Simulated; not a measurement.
Computed results, one entry a study.

### A hypothetical structure for ZnGaGePb2

Symmetry: I4mm, No. 107, tetragonal system. Conventional cell: a = 5.070 Å, b = 5.070 Å, c = 10.499 Å, α = 90.00°, β = 90.00°, γ = 90.00°. Nearest to Pb lie 2 Ga at 2.89 Å and 2 Ge at 2.91 Å. Nearest to Ge lie 1 Ga at 2.43 Å and 4 Pb at 2.91 Å. Nearest to Ga lie 1 Ge at 2.43 Å and 4 Pb at 2.89 Å. Nearest to Zn lie 4 Pb at 3.54 Å. Farther neighbours are not listed.

```yaml
method: DFT, r2SCAN, plane-wave PAW, default files, scalar-relativistic, no spin, cell and ions relaxed at zero pressure (and 1 further level or step)
program: unnamed code
settings_of_one_run: cutoff 500 eV, 8×8×8 k-mesh, Fermi-Dirac occupations, smearing width 0.05 eV
cost: 2 runs, 2.7 min in all on 4 threads of Arm Neoverse V2, shared host (the runs of this entry)
notes: Bands cross the Fermi level, so it is a metal or semimetal at this level. The electron count is odd, which forces that without spin polarisation or a larger cell. Spin-orbit coupling is left out, which can matter for elements this heavy.
space_group_relaxed: I4mm
conventional_cell: a = 5.070, b = 5.070, c = 10.499 Å; α = 90.0°, β = 90.0°, γ = 90.0°
volume_per_atom: 26.98 Å³ (guess 20.24)
```

ZnGaGePb2 relaxes to I4mm with a = 5.070, b = 5.070 and c = 10.499 Å. The guessed volume was 25 % too small.

[Logs are printed without paths, hosts, clocks, repeated set-up lines and the standing remarks that a program may print on its own settings, such as how far it seeks lower states.]

[Hosts, paths, dates, database ids (printed as entryN), source tags and the programs' standing remarks are cut or masked in the printed files.]
